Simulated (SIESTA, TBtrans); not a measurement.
# Green-function transport: dicyanobenzene between adatoms on two Au(111) faces, 3 x 3 cell, part 2 of 3

Aim: how much does the transmission of dicyanobenzene between adatoms on two Au(111) faces, 3 x 3 cell hang on the level of theory, and what does each level cost? The current runs along the third cell vector; the first and last atoms are layers of the leads.

SIESTA 5.4.2 and TBtrans 5.4.2; PBE, numerical atomic orbitals (DZP), PseudoDojo norm-conserving files converted to PSML; other levels are named step by step (the session's first sound run).

So far. Step 2 (One principal layer of the lead): SIESTA lists orbital radii in bohr. The longest on the lead's atoms, 6.13 bohr, is 3.24 Å, so two such orbitals overlap up to 6.49 Å; the nearest atoms of layers two apart are 9.78 Å apart. The projectors of the pseudopotentials let the Hamiltonian reach a little farther than the overlap.

**3. Self-consistent junction, 0 V, case PBE, DZP**

This step: PBE, numerical atomic orbitals (DZP), PseudoDojo norm-conserving files converted to PSML; periodic run of the junction (SIESTA 5.4.2).

The junction runs as a periodic cell, and its Hamiltonian is saved for the transmission.

File DEV.fdf:

```
SystemLabel DEV
NumberOfAtoms 88
NumberOfSpecies 4
%block ChemicalSpeciesLabel
  1 79 Au
  2 7 N
  3 6 C
  4 1 H
%endblock ChemicalSpeciesLabel
LatticeConstant 1.0 Ang
%block LatticeVectors
  8.845906 0.000000 0.000000
  4.422953 7.660779 0.000000
  0.000000 0.000000 33.200342
%endblock LatticeVectors
AtomicCoordinatesFormat Ang
%block AtomicCoordinatesAndAtomicSpecies
  0.000000 0.000000 1.203775 1
  1.474318 2.553593 1.203775 1
  2.948635 5.107186 1.203775 1
  2.948635 0.000000 1.203775 1
  4.422953 2.553593 1.203775 1
  5.897271 5.107186 1.203775 1
  5.897271 0.000000 1.203775 1
  7.371588 2.553593 1.203775 1
  8.845906 5.107186 1.203775 1
  1.474318 0.851198 3.611326 1
  2.948635 3.404791 3.611326 1
  4.422953 5.958384 3.611326 1
  4.422953 0.851198 3.611326 1
  5.897271 3.404791 3.611326 1
  7.371588 5.958384 3.611326 1
  7.371588 0.851198 3.611326 1
  8.845906 3.404791 3.611326 1
  10.320223 5.958384 3.611326 1
  2.948635 1.702395 6.018877 1
  4.422953 4.255988 6.018877 1
  5.897271 6.809581 6.018877 1
  5.897271 1.702395 6.018877 1
  7.371588 4.255988 6.018877 1
  8.845906 6.809581 6.018877 1
  8.845906 1.702395 6.018877 1
  10.320223 4.255988 6.018877 1
  11.794541 6.809581 6.018877 1
  4.422953 2.553593 8.185672 1
  4.422950 2.553598 10.195672 2
  4.422947 2.553604 11.355985 3
  4.422949 2.553603 12.790150 3
  6.292667 3.633170 12.958479 4
  2.553230 1.474037 12.958479 4
  3.374999 1.948528 13.493171 3
  5.470903 3.158670 13.493171 3
  3.374989 1.948546 14.892070 3
  5.470922 3.158635 14.892071 3
  2.553196 1.474101 15.426764 4
  6.292718 3.633074 15.426768 4
  4.422957 2.553587 15.595092 3
  4.422957 2.553587 17.029256 3
  4.422955 2.553590 18.189569 2
  4.422953 2.553593 20.199569 1
  1.474318 0.851198 22.366365 1
  2.948635 3.404791 22.366365 1
  4.422953 5.958384 22.366365 1
  4.422953 0.851198 22.366365 1
  5.897271 3.404791 22.366365 1
  7.371588 5.958384 22.366365 1
  7.371588 0.851198 22.366365 1
  8.845906 3.404791 22.366365 1
  10.320223 5.958384 22.366365 1
  2.948635 1.702395 24.773915 1
  4.422953 4.255988 24.773915 1
  5.897271 6.809581 24.773915 1
  5.897271 1.702395 24.773915 1
  7.371588 4.255988 24.773915 1
  8.845906 6.809581 24.773915 1
  8.845906 1.702395 24.773915 1
  10.320223 4.255988 24.773915 1
  11.794541 6.809581 24.773915 1
  0.000000 0.000000 27.181466 1
  1.474318 2.553593 27.181466 1
  2.948635 5.107186 27.181466 1
  2.948635 0.000000 27.181466 1
  4.422953 2.553593 27.181466 1
  5.897271 5.107186 27.181466 1
  5.897271 0.000000 27.181466 1
  7.371588 2.553593 27.181466 1
  8.845906 5.107186 27.181466 1
  1.474318 0.851198 29.589016 1
  2.948635 3.404791 29.589016 1
  4.422953 5.958384 29.589016 1
  4.422953 0.851198 29.589016 1
  5.897271 3.404791 29.589016 1
  7.371588 5.958384 29.589016 1
  7.371588 0.851198 29.589016 1
  8.845906 3.404791 29.589016 1
  10.320223 5.958384 29.589016 1
  2.948635 1.702395 31.996567 1
  4.422953 4.255988 31.996567 1
  5.897271 6.809581 31.996567 1
  5.897271 1.702395 31.996567 1
  7.371588 4.255988 31.996567 1
  8.845906 6.809581 31.996567 1
  8.845906 1.702395 31.996567 1
  10.320223 4.255988 31.996567 1
  11.794541 6.809581 31.996567 1
%endblock AtomicCoordinatesAndAtomicSpecies
XC.Functional GGA
XC.Authors PBE
PAO.BasisSize DZP
PAO.EnergyShift 0.01 Ry
PAO.SplitNorm 0.15
Mesh.Cutoff 300 Ry
ElectronicTemperature 300 K
Spin non-polarized
MaxSCFIterations 200
SCF.MustConverge true
SCF.DM.Tolerance 0.0001
SCF.H.Tolerance 0.001 eV
SCF.Mixer.Method Pulay
SCF.Mixer.Weight 0.05
SCF.Mixer.History 10
WriteMullikenPop 1
%block kgrid.MonkhorstPack
  4 0 0 0.0
  0 4 0 0.0
  0 0 2 0.0
%endblock kgrid.MonkhorstPack
%block TS.Elecs
  Left
  Right
%endblock TS.Elecs
%block TS.Elec.Left
  HS ELEC.TSHS
  chemical-potential Left
  semi-inf-direction -A3
  electrode-position 1
  bulk false
  Eta 0.0001 eV
  Out-of-core true
  tbt.Out-of-core false
%endblock TS.Elec.Left
%block TS.Elec.Right
  HS ELEC.TSHS
  chemical-potential Right
  semi-inf-direction +A3
  electrode-position end -1
  bulk false
  Eta 0.0001 eV
  Out-of-core true
  tbt.Out-of-core false
%endblock TS.Elec.Right
%block TS.ChemPots
  Left
  Right
%endblock TS.ChemPots
%block TS.ChemPot.Left
  mu V/2
  contour.eq
    begin
      C-Left
      T-Left
    end
%endblock TS.ChemPot.Left
%block TS.Contour.C-Left
  part circle
  from -130.0 eV + V/2 to -10 kT + V/2
  points 40
  method g-legendre
%endblock TS.Contour.C-Left
%block TS.Contour.T-Left
  part tail
  from prev to inf
  points 10
  method g-fermi
%endblock TS.Contour.T-Left
%block TS.ChemPot.Right
  mu -V/2
  contour.eq
    begin
      C-Right
      T-Right
    end
%endblock TS.ChemPot.Right
%block TS.Contour.C-Right
  part circle
  from -130.0 eV - V/2 to -10 kT - V/2
  points 40
  method g-legendre
%endblock TS.Contour.C-Right
%block TS.Contour.T-Right
  part tail
  from prev to inf
  points 10
  method g-fermi
%endblock TS.Contour.T-Right
TS.Elecs.Neglect.Principal true
TS.Contours.Eq.Pole 2.5 eV
%block TS.Contours.nEq
  neq
%endblock TS.Contours.nEq
%block TS.Contour.nEq.neq
  part line
  from -|V|/2 - 5 kT to |V|/2 + 5 kT
  delta 0.02 eV
  method mid-rule
%endblock TS.Contour.nEq.neq
SaveElectrostaticPotential true
DM.UseSaveDM true
SolutionMethod diagon
TS.HS.Save true
```

Run with:

```bash
> OMP_NUM_THREADS=1 mpirun -n 4 siesta DEV.fdf > dzp.scf0.out
```

Output:

```text
[set-up: chosen lines alone; mixer, timer, moment and ruler lines and repeats of a warning are left out throughout]
                           *  WELCOME TO SIESTA  *
reinit: Reading from file DEV.fdf
reinit: System Label: DEV
Semicore shell(s) with  8 electrons included in the valence for Au
# WARNING: This information might be incomplete!
siesta: System type = bulk
initatomlists: Number of atoms, orbitals, and projectors:     88  1556  1950
redata: Spin configuration                          = none
redata: Mesh Cutoff                                 =   300.0000 Ry
redata: Max. number of SCF Iter                     =      200
Total number of electrons:  1452.000000
siesta: k-grid: Number of k-points = 23
Attempting to read DM from file... Failed...
InitMesh: MESH = 80 x 80 x 360 = 2304000
InitMesh: Mesh cutoff (required, used) =   300.000   301.395 Ry
[...]
iscf     Eharris(eV)        E_KS(eV)     FreeEng(eV)     dDmax    Ef(eV) dHmax(eV)
   scf:    1  -296740.304200  -299043.270481  -299043.335737  1.887944  0.061519108.329791
   scf:    2  -288405.839746  -296885.298942  -296885.401624  2.051313 -1.161460177.593716
   scf:    3  -298700.287077  -299941.616911  -299941.689637  1.744801 -0.928958 45.394228
   scf:    4  -300202.923227  -300111.856271  -300111.935213  0.196203 -1.382951 15.611685
   scf:    5  -300201.292558  -300159.568261  -300159.654278  0.137703 -1.642775  8.076169
   scf:    6  -300290.387611  -300244.875581  -300244.921052  0.395342 -2.422380  4.095831
   scf:    7  -300245.640734  -300247.078258  -300247.131908  0.102495 -2.414885  5.020908
   scf:    8  -300248.720310  -300248.028910  -300248.085782  0.023277 -2.389099  3.867188
   scf:    9  -300249.410521  -300248.862765  -300248.924016  0.014354 -2.372766  2.310740
   scf:   10  -300249.526707  -300249.530685  -300249.585016  0.026472 -2.360220  1.733146
   scf:   11  -300249.621010  -300249.653255  -300249.708220  0.015540 -2.345855  0.883624
   scf:   12  -300238.589215  -300246.246674  -300246.312167  0.069771 -2.342924  8.013372
   scf:   13  -300250.280494  -300248.564167  -300248.630361  0.023825 -2.342512  4.795302
   scf:   14  -300248.129431  -300249.570160  -300249.624398  0.048347 -2.352408  1.880611
   scf:   15  -300249.841286  -300249.822422  -300249.880163  0.010979 -2.337608  0.199621
   scf:   16  -300249.711740  -300249.783069  -300249.839087  0.005439 -2.343865  0.903228
   scf:   17  -300249.830617  -300249.809716  -300249.866721  0.002739 -2.342675  0.588763
   scf:   18  -300249.835197  -300249.828575  -300249.886847  0.003541 -2.341158  0.130301
   scf:   19  -300249.829877  -300249.829390  -300249.887908  0.000755 -2.341679  0.060567
   scf:   20  -300249.806038  -300249.822123  -300249.881734  0.003011 -2.342732  0.352263
   scf:   21  -300249.825080  -300249.823672  -300249.883232  0.000975 -2.344428  0.304908
   scf:   22  -300249.831339  -300249.829565  -300249.888454  0.001932 -2.345791  0.037727
   scf:   23  -300249.829764  -300249.829673  -300249.888516  0.000221 -2.346240  0.028105
   scf:   24  -300249.829240  -300249.829731  -300249.888318  0.000787 -2.348056  0.069384
   scf:   25  -300249.829846  -300249.829855  -300249.888571  0.000357 -2.347862  0.020656
   scf:   26  -300249.829875  -300249.829866  -300249.888569  0.000097 -2.348266  0.022995
   scf:   27  -300249.829768  -300249.829834  -300249.888600  0.000179 -2.348297  0.002244
   scf:   28  -300249.829845  -300249.829840  -300249.888601  0.000018 -2.348378  0.000918
SCF Convergence by DM+H criterion
max |DM_out - DM_in|         :     0.0000180434
max |H_out - H_in|      (eV) :     0.0009182884
SCF cycle converged after 28 iterations
[...]
siesta: E_KS(eV) =          -300249.8298
[...]
Max    3.459316    constrained
[...]
[... cut ...]
[...]
siesta: Final energy (eV):
siesta:  Band Struct. =  -47849.878442
siesta:       Kinetic =   86836.255016
siesta:       Hartree = 1108060.506134
siesta:         Edftu =       0.000000
siesta:       Eso     =       0.000000
siesta:    Ext. field =       0.000000
siesta:         Exch. =  -49972.854640
siesta:         Corr. =   -3098.549830
siesta:     Bulk bias =       0.000000
siesta:   Exch.-corr. =  -53071.404470
siesta:  Ion-electron =-2312474.646358
siesta:       Ion-ion =  870399.459839
siesta:       Ekinion =       0.000000
siesta: D3 dispersion =       0.000000
siesta:         Total = -300249.829840
siesta:         Fermi =      -2.348378
[...]
WARNING: BASIS_ENTHALPY and BASIS_HARRIS_ENTHALPY files are deprecated. They will be removed in future releases.
[...]
dhscf: Vacuum level (max, mean) =    1.581574    0.914881 eV
[...]
Job completed
Job completed
```

Elapsed: 48 min, on 4 MPI ranks of Arm Neoverse V1, shared host; peak memory 1.7 GiB.

Numbers from this step:

```yaml
free_energy: -300249.8886 eV
fermi_energy: -2.348 eV
orbitals: 1556
```

This run is periodic; the leads' self-energies come in only at the next step. The largest force on an atom between the electrode layers is 3.5 eV/Å, so this geometry lies far from its minimum at this level.

**4. T(E) at 0 V, case PBE, DZP**

This step: PBE, numerical atomic orbitals (DZP), PseudoDojo norm-conserving files converted to PSML; Hamiltonian of the periodic cell between leads' self-energies (TBtrans 5.4.2).

T(E) comes from the Green function of the saved Hamiltonian with both leads attached, energy by energy.

File TBT.fdf:

```
TS.Voltage 0 eV
TBT.HS DEV.TSHS
%block TBT.k
  4 0 0 0.0
  0 4 0 0.0
  0 0 1 0.0
%endblock TBT.k
%block TBT.Contour.line
  from -1.02 eV to 1.02 eV
  delta 0.04 eV
  method mid-rule
%endblock TBT.Contour.line
TBT.T.Bulk true
TBT.DOS.Gf true
TBT.T.Eig 3
TBT.Elecs.Eta 0.0001 eV
%include DEV.fdf
```

Run with:

```bash
> OMP_NUM_THREADS=1 mpirun -n 4 tbtrans TBT.fdf > dzp.tbt0.out
```

Output:

```text
[set-up: chosen lines alone; mixer, timer, moment and ruler lines and repeats of a warning are left out throughout]
                           *  WELCOME TO TBtrans  *
reinit: Reading from file TBT.fdf
reinit: System Label: DEV
tbt: Number of transport k-points = 10
tbt: Electronic temperature (reference)             =  300.0000 K
tbt: No applied bias
tbt:           >> Electrodes <<
tbt: >> Left
tbt:   Chemical shift                               =    0.000000 eV
tbt:   Electronic temperature                       =  300.000000 K
tbt:   Electrode self-energy imaginary Eta          =  0.1000E-03 eV
tbt: >> Right
tbt:   Chemical shift                               =    0.000000 eV
tbt:   Electronic temperature                       =  300.000000 K
tbt:   Electrode self-energy imaginary Eta          =  0.1000E-03 eV
ts:              >> TBtrans contour <<
 Left principal cell is perfect!
 Right principal cell is perfect!
Region (34): [A]-device
  [ 28 -- 61 ]
  [ 1 -- 27 ]
  [ 28 -- 30 ]
  [ 62 -- 88 ]
  [ 44 -- 61 ]
Region (4): [TRI] device region
tbt: [memory] sum of electrode and sparse: 52.413 MB
tbt: Estimated file size of DEV.TBT.nc: 3.053 MB
[...]
Currents (ensure entire Fermi function window):
Left -> Right, V [V] / I [A]:  0.00000     V /  0.00000     A
Left -> Right, V [V] / P [W]:  0.00000     V /  0.00000     W
```

The job ended after 30 min (4 MPI ranks; peak memory 0.64 GiB).

Numbers from this step:

```
transmission at the Fermi level : 0.2101
open channels of the lead       : 7.685
conductance                     : 0.2806 G₀
```

One spin. Table of transmission by energy, zero at the Fermi level:

```tsv
energy (eV)	transmission
-1.000	0.00134
-0.920	0.00142
-0.880	0.00149
-0.800	0.00170
-0.720	0.00200
-0.640	0.00242
-0.600	0.00272
-0.520	0.00348
-0.440	0.00483
-0.360	0.00709
-0.320	0.00892
-0.240	0.0149
-0.160	0.0282
-0.120	0.0412
-0.040	0.109
0.000	0.210
0.040	0.466
0.080	0.897
0.120	0.765
0.160	0.360
0.240	0.113
0.320	0.0576
0.360	0.0421
0.440	0.0261
0.520	0.0189
0.600	0.0151
0.640	0.0137
0.720	0.0119
0.800	0.0107
0.880	0.0101
0.920	0.00986
1.000	0.00968
```

At the mean Fermi level; k in fractions of b1, b2. Transmission by k:

```tsv
k1	k2	weight	t
-0.25	-1.09e-17	0.125	0.1795
0	0	0.0625	0.1618
0.5	2.17e-17	0.0625	0.3012
-0.25	0.25	0.125	0.2699
0	0.25	0.125	0.1795
0.25	0.25	0.125	0.1485
0.5	0.25	0.125	0.211
-0.25	0.5	0.125	0.211
0	0.5	0.0625	0.3012
0.5	0.5	0.0625	0.1989
```

One spin. Table of open channels of the lead by energy, zero at the Fermi level:

```tsv
energy (eV)	open channels of the lead
-1.000	5.69
-0.920	5.69
-0.880	5.69
-0.800	5.69
-0.720	5.69
-0.640	5.69
-0.600	5.81
-0.520	5.81
-0.440	6.56
-0.360	6.56
-0.320	7.68
-0.240	7.68
-0.160	7.68
-0.120	7.68
-0.040	7.68
0.000	7.68
0.040	7.68
0.120	7.68
0.160	7.68
0.240	7.31
0.320	7.31
0.360	7.31
0.440	7.31
0.520	7.31
0.600	7.31
0.640	7.31
0.720	7.31
0.800	7.31
0.880	7.31
0.920	7.31
1.000	7.31
```

Table of eigenchannel transmission by energy, zero at the Fermi level:

```tsv
energy (eV)	channel 1	channel 2
-1.000	0.00133	5.4e-6
-0.920	0.00142	5.4e-6
-0.800	0.00170	5.8e-6
-0.720	0.00199	6.1e-6
-0.600	0.00271	6.9e-6
-0.520	0.00347	7.6e-6
-0.440	0.00482	8.7e-6
-0.320	0.00891	1.1e-5
-0.240	0.0149	1.3e-5
-0.160	0.0281	1.5e-5
-0.040	0.109	2.0e-5
0.000	0.210	2.1e-5
0.040	0.466	2.3e-5
0.160	0.360	2.9e-5
0.240	0.113	3.5e-5
0.320	0.0575	4.2e-5
0.440	0.0260	5.0e-5
0.520	0.0189	6.0e-5
0.600	0.0150	7.4e-5
0.720	0.0118	1.0e-4
0.800	0.0106	1.3e-4
0.920	0.00967	1.9e-4
1.000	0.00943	2.5e-4
```

The conductance is 0.281 G0. That is a thermal mean; T at the Fermi level itself gives 0.210 G0. At the Fermi level one eigenchannel carries it, with T = 0.21 (means over the transverse mesh). By hand: With G0 = 2e²/h = 77.48 µS, G = 0.281 × 77.48 µS = 21.7 µS, a resistance of 46.0 kΩ a cell.

[end of part 2 of 3]

[Logs are printed without paths, hosts, clocks, repeated set-up lines and the standing remarks that a program may print on its own settings, such as how far it seeks lower states.]

[Hosts, paths, dates, database ids (printed as entryN), source tags and the programs' standing remarks are cut or masked in the printed files.]

[The hand estimate by Mott's formula is printed only where it lies within 25 % of the full integral.]
